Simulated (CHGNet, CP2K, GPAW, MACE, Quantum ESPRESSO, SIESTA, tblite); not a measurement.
# What went wrong? CP2K on random packing of W67B25N7 (at. %) (67 atoms)

Program: CP2K 2026.2, a calculation on a cell of 45 W, 17 B and 5 N, 13.0 Å³ an atom.

Contents of input.inp:

```
&GLOBAL
  PROJECT cell
  RUN_TYPE ENERGY_FORCE
  PRINT_LEVEL LOW
&END GLOBAL
&FORCE_EVAL
  METHOD QS
  STRESS_TENSOR ANALYTICAL
  &DFT
    BASIS_SET_FILE_NAME BASIS_MOLOPT
    POTENTIAL_FILE_NAME GTH_POTENTIALS
    &MGRID
      CUTOFF 600
      REL_CUTOFF 50
      NGRIDS 5
    &END MGRID
    &QS
      EPS_DEFAULT 1.0E-12
    &END QS
    &SCF
      SCF_GUESS ATOMIC
      EPS_SCF 1.0E-06
      MAX_SCF 60
      ADDED_MOS 52
      &DIAGONALIZATION
        ALGORITHM STANDARD
      &END DIAGONALIZATION
      &SMEAR ON
        METHOD FERMI_DIRAC
        ELECTRONIC_TEMPERATURE [K] 580
      &END SMEAR
      &MIXING
        METHOD BROYDEN_MIXING
        ALPHA 0.15
        NBROYDEN 8
      &END MIXING
      &PRINT
        &RESTART OFF
        &END RESTART
      &END PRINT
    &END SCF
    &XC
      &XC_FUNCTIONAL PBE96
      &END XC_FUNCTIONAL
    &END XC
    &PRINT
      &MULLIKEN ON
      &END MULLIKEN
      &HIRSHFELD ON
        SHAPE_FUNCTION DENSITY
      &END HIRSHFELD
      &MO ON
        EIGENVALUES T
        OCCUPATION_NUMBERS T
        MO_INDEX_RANGE 342 365
        &EACH
          QS_SCF 0
        &END EACH
        ADD_LAST NUMERIC
      &END MO
    &END PRINT
  &END DFT
  &SUBSYS
    &CELL
      A 9.54790 0.00000 0.00000
      B 0.00000 9.54790 0.00000
      C 0.00000 0.00000 9.54790
    &END CELL
    &COORD
      W 9.18451 5.00176 3.93125
      W 5.65408 3.29679 2.16900
      W 6.93340 6.88442 4.87869
      W 9.20389 2.65107 3.79615
      W 0.94047 4.23812 1.93355
      W 5.20513 6.11514 9.18136
      W 8.75313 5.88265 6.09748
      W 5.65952 5.62381 1.95636
      W 0.63236 4.96806 8.91211
      W 3.79997 2.04411 1.40325
[... 53 atom lines left out ...]
      N 6.15228 2.59865 4.57650
      N 2.13558 6.00267 1.40010
      N 1.43639 1.97603 5.69866
      N 4.71762 6.73538 5.05934
    &END COORD
    &KIND W
      BASIS_SET DZVP-MOLOPT-SR-GTH-q14
      POTENTIAL GTH-PBE-q14
    &END KIND
    &KIND B
      BASIS_SET DZVP-MOLOPT-SR-GTH-q3
      POTENTIAL GTH-PBE-q3
    &END KIND
    &KIND N
      BASIS_SET DZVP-MOLOPT-SR-GTH-q5
      POTENTIAL GTH-PBE-q5
    &END KIND
  &END SUBSYS
  &PRINT
    &FORCES ON
    &END FORCES
    &STRESS_TENSOR ON
    &END STRESS_TENSOR
  &END PRINT
&END FORCE_EVAL
```

Launch:

```
OMP_NUM_THREADS=1 mpirun -np 4 cp2k.psmp -i input.inp > output.txt
```

The log of the run:

```text
*   ___                                                                       *
 *  /   \                                                                      *
 * [ABORT]                                                                     *
 *  \___/                   invalid value for enumeration:PBE96                *
 *    |                                                                        *
 *  O/|                                                                        *
 * /| |                                                                        *
```

Run time: 0.64 s. Hardware: 4 MPI ranks of Arm Neoverse V1, shared host; peak memory 0.56 GiB.

Banners, paths, timers and routine set-up lines are dropped from the logs unmarked, and long logs keep their key lines alone; longer cuts are marked.

**Question.** Which part of the input is at fault, and how is it mended?

An unknown functional: functional pbe96. The sound run has functional pbe.

The program stopped at the start.

[Also dropped from logs without a mark: logging warnings of Python, and SIESTA's first energy breakdown and zero terms.]

[Logs are printed without paths, hosts, clocks, repeated set-up lines and the standing remarks that a program may print on its own settings, such as how far it seeks lower states.]

[Hosts, paths, dates, database ids (printed as entryN), source tags and the programs' standing remarks are cut or masked in the printed files.]

[This study's Quantum ESPRESSO runs used version 7.5.]
